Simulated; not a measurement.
# Ge7H (hydrogen-terminated (111) film, 14 layers): band gap by G0W0 on PBEsol, part 2 of 3

Wanted: the fundamental gap of Ge7H (hydrogen-terminated (111) film, 14 layers) with a many-body correction, and what it costs.

PBEsol, then G0W0 on it, plane waves, PAW. Known limits of the many-body steps: not at the basis limit; coarse mesh for a sheet; no spin-orbit coupling.

So far: Starting point; Relaxing the structure.

### Step 3. The PBEsol band structure

Level of this step: DFT, PBEsol, plane waves, PAW; PAW set soft_1.

Levels along a band path, at the cheap level, show where the edges lie and whether the meshes to come will hold them.

The cell differs from the one that the last finished run ended in (c 74.200 → 70.100 Å).

Contents of input.yaml:

```yaml
crystal:
  lattice:
    - [4.000810168, 0.0, 0.0]
    - [-2.000405084, 3.4648032412, 0.0]
    - [0.0, 0.0, 70.1]
  atoms:
    - { symbol: Ge, position: [0.3333333333, 0.6666666667, 0.3548034974] }
    - { symbol: Ge, position: [0.0, 0.0, 0.3659580372] }
    - { symbol: Ge, position: [0.0, 0.0, 0.4008319631] }
    - { symbol: Ge, position: [0.6666666667, 0.3333333333, 0.4125004126] }
    - { symbol: Ge, position: [0.6666666667, 0.3333333333, 0.4474867353] }
    - { symbol: Ge, position: [0.3333333333, 0.6666666667, 0.4591571003] }
    - { symbol: Ge, position: [0.3333333333, 0.6666666667, 0.4941634775] }
    - { symbol: Ge, position: [0.0, 0.0, 0.5058365225] }
    - { symbol: Ge, position: [0.0, 0.0, 0.5408428997] }
    - { symbol: Ge, position: [0.6666666667, 0.3333333333, 0.5525132647] }
    - { symbol: Ge, position: [0.6666666667, 0.3333333333, 0.5874995874] }
    - { symbol: Ge, position: [0.3333333333, 0.6666666667, 0.5991680369] }
    - { symbol: Ge, position: [0.3333333333, 0.6666666667, 0.6340419628] }
    - { symbol: Ge, position: [0.0, 0.0, 0.6451965026] }
    - { symbol: H, position: [0.3333333333, 0.6666666667, 0.3326506623] }
    - { symbol: H, position: [0.0, 0.0, 0.6673493377] }
  periodic: [true, true, false]
kpoints:
  mp_grid: { grid: [6, 6, 1] }
  band_path:
    path:
      - [0, 0, 0]
      - [0.5, 0, 0]
      - [0.3333333333333, 0.3333333333333, 0]
      - [0, 0, 0]
    npoints: 10
hamiltonian:
  xc: pbesol
  pseudopotentials: { kind: paw, paw: { folder: soft_1 }, xc_functional: pbe }
scf:
  occupations: { method: fermi_dirac, width: 0.02 }
  n_extra_bands: 9
output:
  eigenvalues: true
  forces: true
  stress: true
  write_density: true
  write_potential: true
  elf: true
  volumetric_format: npy
```

On the command line:

```sh
$ dft run input.yaml --threads 3 --pin off --max-ram 92160MiB --backend cuda --events-out ev --progress --plain --runs-dir out --devices 1 --max-vram 13GiB
```

Numbers of over 12 decimals in the logs are rounded to 6 here.

The log of the run:

```text
[...]
GPUs: using 1 of 1 available (devices: 1).
[...]
GPU FFT provider: cuFFT
GPU libraries: cuBLAS 13.8.2, cuFFT 12.4.0, cuSOLVER 12.3.4
Crystal: 16 atoms, lattice volume = 971.728 Å³
Basis set: ecut = 420 eV, 19147 PW (Γ), exchange–correlation on 54×54×960 points (8 copies of the dense FFT grid, shifted against one another)
Bands: 108, of which v1, the nominal top of the filled ones, is band 99 counted from 1 (98 counted from 0)
Symmetry: 12 space group operations
[...]
k-points: 7 of 36
[...]
GPU buffer pool allocated for 349920 grid points (all kernels)
[...]
SCF iter  11: F=-59579.606274 eV  HF=-59579.606274 eV  |F-HF|=2.42e-8  |Δ(HF+E_count)|=   1.67e-8  Δρ=7.33e-7  dr2=2.83e-8  ethr=5.05e-11  ⟨swp⟩=21.6  Hψ=7360  notcnv=0
SCF 1 converged in 11 iterations: F = -59579.606274 eV  dr2 = 2.83e-8
[...]
NSCF: frozen V_eff on 31 k-points
[...]
SCF converged after 11 iterations
Free energy (F): -59579.606274 eV
[...]
Internal energy: -59579.606204 eV  (E = F + TS)
E sigma→0 (E₀):  -59579.606239 eV
Entropy (-TS):   -0.000070 eV (-0.004 meV/atom)
Fermi energy:    -4.107754 eV
[...]
--- Forces (eV/Å), atoms counted from 1 ---
  atom   1  Ge     0.00000000     0.00000000     0.00241252
  atom   2  Ge     0.00000000    -0.00000000     0.00379204
  atom   3  Ge     0.00000000     0.00000000    -0.00169350
  atom   4  Ge     0.00000000    -0.00000000    -0.00082610
  atom   5  Ge     0.00000000     0.00000000     0.00163764
  atom   6  Ge     0.00000000    -0.00000000    -0.00452727
  atom   7  Ge     0.00000000     0.00000000     0.00466061
  atom   8  Ge     0.00000000    -0.00000000    -0.00466061
  atom   9  Ge    -0.00000000     0.00000000     0.00452727
  atom  10  Ge     0.00000000    -0.00000000    -0.00163764
  atom  11  Ge     0.00000000     0.00000000     0.00082610
  atom  12  Ge     0.00000000    -0.00000000     0.00169350
  atom  13  Ge    -0.00000000     0.00000000    -0.00379204
  atom  14  Ge     0.00000000    -0.00000000    -0.00241252
  atom  15  H      0.00000000    -0.00000000    -0.00451834
  atom  16  H      0.00000000     0.00000000     0.00451834
  max |Σ_I F_I| component: 4.48e-18 eV/Å
--- 2D stress c σ (N/m, compression-positive) ---
        1.191164       0.000000       0.000000
        0.000000       1.191164       0.000000
        0.000000       0.000000       0.000000
  P = ½ c Tr σ = 1.1912 N/m
--- Band table (eV; the first three rows and the last of 7) ---
  k-point 0: bands = [... 95 lower, -4.4409, -4.4409, -4.2289, -4.2289, -4.0003, -3.9099, -3.8151, -3.7305, ... 5 higher]
  k-point 1: bands = [... 95 lower, -5.1988, -4.9459, -4.8926, -4.6670, -2.9731, -2.5806, -2.5671, -2.4940, ... 5 higher]
  k-point 2: bands = [... 95 lower, -5.9166, -5.6097, -5.5969, -5.3636, -3.4987, -3.4202, -3.1800, -2.9913, ... 5 higher]
  k-point 6: bands = [... 95 lower, -6.8828, -6.6078, -6.6078, -6.6009, -2.5471, -2.5124, -2.5124, -1.8926, ... 5 higher]
```

Run time: 13 s. Hardware: 1 × NVIDIA H100 80GB HBM3 (shared by 6 runs) with 3 threads of AMD EPYC 7R13 (Zen 3), shared host; peak memory 1.4 GiB.

Reading the cycles: dr2 is the Hartree energy of the density residual (eV), the measure of convergence; HF is the Harris–Foulkes estimate of the energy, which meets the free energy F at convergence.

This step gave:

* filled bands: 99
* gap: 0.2285 eV
* valence top at: Γ
* conduction bottom at: Γ
* least direct gap: 0.2285 eV
* cell height: 70.1 Å
* thickness between outer atoms: 23.46 Å
* ionisation potential (top face): 4.229 eV
* electron affinity (top face): 4.000 eV

The gap is direct, at Γ.

Electronic bands along the path, in eV, zero at the top of the highest nominally filled band:

```
  point  band 96  band 97  band 98  band 99  band 100  band 101  band 102  band 103
      Γ    -0.21    -0.21     0.00     0.00      0.23      0.32      0.41      0.50
halfway    -1.36    -1.07    -1.04    -0.81      0.98      1.13      1.37      1.49
      M    -1.97    -1.65    -1.65    -1.42      0.52      0.78      0.88      1.04
halfway    -2.65    -2.32    -1.95    -1.77      1.20      1.72      1.91      1.97
      K    -2.65    -2.38    -2.38    -2.37      1.68      1.72      1.72      2.34
halfway    -2.08    -2.01    -1.46    -0.86      1.94      1.94      2.14      2.46
      Γ    -0.21    -0.21     0.00     0.00      0.23      0.32      0.41      0.50
```

ELF in the ca plane at fractional y = 0.667, with atoms of Ge and H within 0.2 Å of it. It is the smooth field of the valence electrons, not physical close to the nuclei.

Ten even steps from '0' (0.00 × 1e-1) to '9' (9.98 × 1e-1), each cell a mean:
```
00000000000000000000001345543223567764223445
00000000000000000000000234433334567764333344
00000000000000000000001245543223567764323345
00000000000000000233322456653212356643112456
00000000000000024788864445653101233321001455
00000000000000158999995323443100011100001344
00000000000000279999996222343100000000001342
00000000000000379999996232343100000000001342
00000000000000158999995322443100001000001343
00000000000000025899864445553100123321001455
00000000000000001244322456653112355543112456
```
Columns run along c (16.0 Å, from fractional 0.23 to 0.46 of the cell), rows up along a (4.0 Å). Atoms in or near the plane, at fractional coordinates: Ge at (0.35, 0.33), H at (0.33, 0.33).

Valence density in the ca plane at fractional y = 0.667, with atoms of Ge and H within 0.2 Å of it. It is the smooth field of the valence electrons, not physical close to the nuclei.

Ten steps, logarithmic in the rise over the least value, from '0' (0 e/Å³) to '9' (33 e/Å³), each cell a mean:
```
11110000011000000011100000000000000000000000
11110000111000000001100000000000000000000000
11110000011000000011100000000000000000000000
11100000011100000111100000000000000000000000
00000000111211001121100000000000000000000000
00000000124532112453100000000000000000000000
00000000137973224896200000000000000000000000
00000000137973224996200000000000000000000000
00000000124642112563100000000000000000000000
00000000112211111221100000000000000000000000
11100000011100000111100000000000000000000000
```
Columns run along c (16.0 Å, from fractional 0.54 to 0.77 of the cell), rows up along a (4.0 Å). Atoms in or near the plane, at fractional coordinates: Ge at (0.60, 0.33), Ge at (0.63, 0.33).

### Step 4. G0W0 on the 6×6×1 mesh

Now the one-shot GW correction: screening in the RPA, then the self-energy of the levels asked for. This step takes PAW set soft_1 files.

This step: G0W0 on PBEsol, plane waves, PAW; PAW set soft_1.

input.yaml, as its differences from that of step 3:

```diff
@@ -25,9 +25,2 @@
   mp_grid: { grid: [6, 6, 1] }
-  band_path:
-    path:
-      - [0, 0, 0]
-      - [0.5, 0, 0]
-      - [0.3333333333333, 0.3333333333333, 0]
-      - [0, 0, 0]
-    npoints: 10
 hamiltonian:
@@ -36,11 +29,9 @@
 scf:
-  occupations: { method: fermi_dirac, width: 0.02 }
-  n_extra_bands: 9
-output:
-  eigenvalues: true
-  forces: true
-  stress: true
-  write_density: true
-  write_potential: true
-  elf: true
-  volumetric_format: npy
+  occupations: { method: fixed }
+  convergence: { dr2_threshold: 1.0e-10 }
+gw:
+  n_empty_bands: 1433
+  ecut_chi: 75.0
+  qp_bands: [v4, c4]
+  qp_kpoints: band_edges
+  screening: { model: contour_deformation }
```

The log of the run:

```text
GPUs: using 1 of 1 available (devices: 1).
[...]
GPU FFT provider: cuFFT
GPU libraries: cuBLAS 13.8.2, cuFFT 12.4.0, cuSOLVER 12.3.4
Crystal: 16 atoms, lattice volume = 971.728 Å³
Basis set: ecut = 420 eV, 19147 PW (Γ)
Bands: 119, of which v1, the nominal top of the filled ones, is band 99 counted from 1 (98 counted from 0)
Symmetry: 12 space group operations
[...]
k-points: 7 of 36
[...]
GPU buffer pool allocated for 349920 grid points (all kernels)
[...]
SCF iter  15: F=-59579.606264 eV  HF=-59579.606264 eV  |F-HF|=1.16e-9  |Δ(HF+E_count)|=  3.64e-11  Δρ=1.99e-8  dr2=6.94e-12  ethr=1.00e-12  ⟨swp⟩=17.6  Hψ=3788  notcnv=0
SCF 1 converged in 15 iterations: F = -59579.606264 eV  dr2 = 6.94e-12
[...]
the band table was solved once the SCF had ended and its energy, with any forces and stress, was formed, with the checks that follow a solve (3741 applications of the Hamiltonian). They found nothing against the state; the energy, forces and stress were not computed again (output.eigenvalues in the input reference)
[...]
G₀W₀ screening: q 1/7
[... further progress lines ...]
SCF converged after 15 iterations
Free energy (F): -59579.606264 eV
[...]
Internal energy: -59579.606264 eV  (E = F + TS)
E sigma→0 (E₀):  -59579.606264 eV
Fermi energy:    -4.228960 eV
[...]
--- Band table (eV; the first three rows and the last of 7) ---
  k-point 0: bands = [... 95 lower, -4.4410, -4.4410, -4.2290, -4.2290, -4.0005, -3.9100, -3.8151, -3.7306, ... 16 higher]
  k-point 1: bands = [... 95 lower, -5.1989, -4.9460, -4.8927, -4.6671, -2.9731, -2.5807, -2.5672, -2.4941, ... 16 higher]
  k-point 2: bands = [... 95 lower, -5.9166, -5.6099, -5.5970, -5.3638, -3.4987, -3.4203, -3.1801, -2.9913, ... 16 higher]
  k-point 6: bands = [... 95 lower, -6.8829, -6.6079, -6.6079, -6.6010, -2.5473, -2.5125, -2.5125, -1.8927, ... 16 higher]
  ° read free of the cell's end (the report's vacuum.weakly_bound_levels)
--- G₀W₀: contour deformation, 8 samples at zero and on the imaginary axis and 2 off it, 36 q-points, 1433 empty bands' worth ---
  eigenvalues of the whole cell's RPA ε∞ on this k-mesh (on a slab, of 1 + 4πα/V) = 1.3161, 26.1276, 26.1276; static W/v taken at q = 0 is 0.108510
  bands read: the sum over 1532 bands ends inside a degenerate multiplet in 1 slot, whose members it reads at an even weight; the widest, k=6: bands 1532 to 1533 (counted from 1) at 1/2 each
  gw.qp_kpoints: band_edges: 5 of 7 stored k-points solved, in 1 pass; an edge of the gap read off the rows below is read off those points alone
    valence top: of the k-points left out ik 4 came nearest to being solved in a further pass, in band 99 (counted from 1, as in the quasiparticle table): it holds the edge there only if its correction is more favourable than any solved in that band by at least 0.861 eV; those differ by 0.073 eV
    conduction bottom: of the k-points left out ik 5 came nearest to being solved in a further pass, in band 100 (counted from 1, as in the quasiparticle table): it holds the edge there only if its correction is more favourable than any solved in that band by at least 0.896 eV; those differ by 0.169 eV
    ik  band        ε_KS         Σx   Σc(E_QP)       V_xc       Z   E_QP_lin       E_QP  E_QP is
     0    96     -4.4410   -15.2318     0.7910   -14.2558  0.7014    -4.6324    -4.6259  root
     0    97     -4.4410   -15.2318     0.7910   -14.2558  0.7014    -4.6324    -4.6259  root
     0    98     -4.2290   -15.2986     0.7076   -14.4210  0.7140    -4.4027    -4.3989  root
     0    99     -4.2290   -15.2986     0.7076   -14.4210  0.7140    -4.4027    -4.3989  root
     0   100     -4.0005   -10.2166    -3.4422   -13.9801  0.7168    -3.6597    -3.6790  root
     0   101     -3.9100   -10.1892    -3.4519   -13.9646  0.7104    -3.5623    -3.5864  root
     0   102     -3.8151   -11.9630    -3.2476   -15.5899  0.7121    -3.4037    -3.4358  root
     0   103     -3.7306   -10.8591    -3.3845   -14.5946  0.7035    -3.3691    -3.3795  root
     1    96     -5.1989   -15.0623     1.0774   -13.7692  0.7842    -5.4473    -5.4147  root
     1    97     -4.9460   -14.6864     0.7278   -13.8343  0.7131    -5.0720    -5.0704  root
     1    98     -4.8927   -15.1190     0.9447   -13.9749  0.6974    -5.1005    -5.0922  root
     1    99     -4.6671   -15.1812     0.8458   -14.1499  0.7112    -4.8572    -4.8525  root
     1   100     -2.9731   -10.4199    -3.4898   -14.2157  0.7161    -2.6512    -2.6672  root
     1   101     -2.5807    -8.1122    -3.6966   -11.9574  0.7078    -2.4302    -2.4322  root
     1   102     -2.5672    -9.0366    -3.7929   -13.0749  0.7071    -2.3175    -2.3218  root
     1   103     -2.4941    -8.9521    -3.7876   -12.9689  0.7130    -2.2520    -2.2649  root
     2    96     -5.9166   -15.0352     1.4070   -13.3815  0.8038    -6.2123    -6.1633  root
     2    97     -5.6099   -14.7664     1.0518   -13.5493  0.7064    -5.7784    -5.7751  root
     2    98     -5.5970   -15.0816     1.2649   -13.5889  0.6909    -5.8371    -5.8247  root
     2    99     -5.3638   -15.1315     1.1538   -13.7625  0.7057    -5.5862    -5.5790  root
     2   100     -3.4987    -9.8699    -3.3767   -13.4898  0.7196    -3.2471    -3.2556  root
     2   101     -3.4203    -8.0407    -3.5120   -11.6680  0.7210    -3.3037    -3.3052  root
     2   102     -3.1801    -7.6727    -3.6484   -11.4427  0.7044    -3.0558    -3.0585  root
     2   103     -2.9913    -7.9149    -3.6675   -11.7635  0.7492    -2.8140    -2.8102  root
     3    96     -6.2008   -15.0492     1.5396   -13.2499  0.7948    -6.5088    -6.4604  root
     3    97     -5.8827   -14.8453     1.2109   -13.4518  0.7042    -6.0697    -6.0653  root
     3    98     -5.8792   -15.0927     1.3963   -13.4558  0.6882    -6.1319    -6.1198  root
     3    99     -5.6450   -15.1394     1.2863   -13.6274  0.7035    -5.8803    -5.8706  root
     3   100     -3.7042   -10.2310    -3.2995   -13.7788  0.7202    -3.4471    -3.4560  root
     3   101     -3.4493    -7.4771    -3.6445   -11.2210  0.7183    -3.3487    -3.3498  root
     3   102     -3.3498    -7.6118    -3.6259   -11.3482  0.7125    -3.2376    -3.2393  root
     3   103     -3.1914    -7.4255    -3.6557   -11.1791  0.7232    -3.0927    -3.0935  root
     6    96     -6.8829   -14.6181     1.7194   -12.6470  0.6739    -7.1485    -7.1345  root
     6    97     -6.6079   -14.8148     1.6268   -12.9351  0.6918    -6.8704    -6.8607  root
     6    98     -6.6079   -14.8148     1.6268   -12.9351  0.6918    -6.8704    -6.8607  root
     6    99     -6.6010   -14.7789     1.5992   -12.9363  0.6934    -6.8532    -6.8444  root
     6   100     -2.5473    -7.8387    -3.8165   -11.8077  0.7193    -2.3918    -2.3948  root
     6   101     -2.5125    -7.8564    -3.8195   -11.8277  0.7186    -2.3577    -2.3607  root
     6   102     -2.5125    -7.8564    -3.8195   -11.8277  0.7186    -2.3577    -2.3607  root
     6   103     -1.8927    -7.7757    -4.0052   -11.9903  0.7738    -1.6505    -1.6833  root
```

Wall time 2.3 min (1 × NVIDIA H100 80GB HBM3 (shared by 6 runs) with 3 threads); peak memory 8 GiB; 3.4 min of CPU time.

This step gave:

```
bands summed                                 : 1532
plane waves in the screening matrix          : 1401
q-points in the mesh                         : 36
G0W0 gap on the mesh                         : 0.7198 eV
k of the valence top                         : 0, 0, 0
k of the conduction bottom                   : 0, 0, 0
starting gap on the mesh                     : 0.2285 eV
Z at the valence top                         : 0.7140
Z at the conduction bottom                   : 0.7168
least direct G0W0 gap on the computed points : 0.7198 eV
```

The gap on the mesh goes from 0.23 eV to 0.72 eV, a correction of +0.49 eV. Between the two edge states, bare exchange in place of the xc potential would open the gap by 4.64 eV, and correlation takes back 4.15 eV.

Limits: finite bands, cutoff and mesh; coarse mesh for a sheet; no spin-orbit coupling. v1 is the top filled band, c1 the lowest empty one. Levels before and after the correction, in eV, zero at the valence-band top of each column:

```
           conduction bottom  valence top
Kohn-Sham               0.23         0.00
     G0W0               0.72         0.00
```

```csv
,level,occupation,energy (eV)
Kohn-Sham,Γ v4-v3,2,-0.212
Kohn-Sham,Γ v2-v1,2,0.000
Kohn-Sham,Γ c1,0,0.228
Kohn-Sham,Γ c2,0,0.319
Kohn-Sham,Γ c3,0,0.414
Kohn-Sham,Γ c4,0,0.498
G0W0,Γ v4-v3,2,-0.227
G0W0,Γ v2-v1,2,0.000
G0W0,Γ c1,0,0.720
G0W0,Γ c2,0,0.812
G0W0,Γ c3,0,0.963
G0W0,Γ c4,0,1.019
```

The parts of the quasiparticle energy at the two band edges (eV; QP = start + Σx + Σc − Vxc):

| run | edge | start | Σx | Σc | Vxc | Z | QP |
| --- | --- | --- | --- | --- | --- | --- | --- |
| G0W0 | valence top | -4.23 | -15.30 | 0.71 | -14.42 | 0.71 | -4.40 |
| G0W0 | conduction bottom | -4.00 | -10.22 | -3.44 | -13.98 | 0.72 | -3.68 |

(Continued in part 3 of 3.)

[Paths, hosts, dates, memory and timing lines, banners, echoed tables and standing remarks are left out of the program output.]

[Logs are printed without paths, hosts, clocks, repeated set-up lines and the standing remarks that a program may print on its own settings, such as how far it seeks lower states.]

[Runs of the session that timed out or met a known fault of the program may be left out.]

[Cells called generated may have been cut or substituted from an entry of the Crystallography Open Database or the Materials Project.]

[Hosts, paths, dates, database ids (printed as entryN), source tags and the programs' standing remarks are cut or masked in the printed files.]
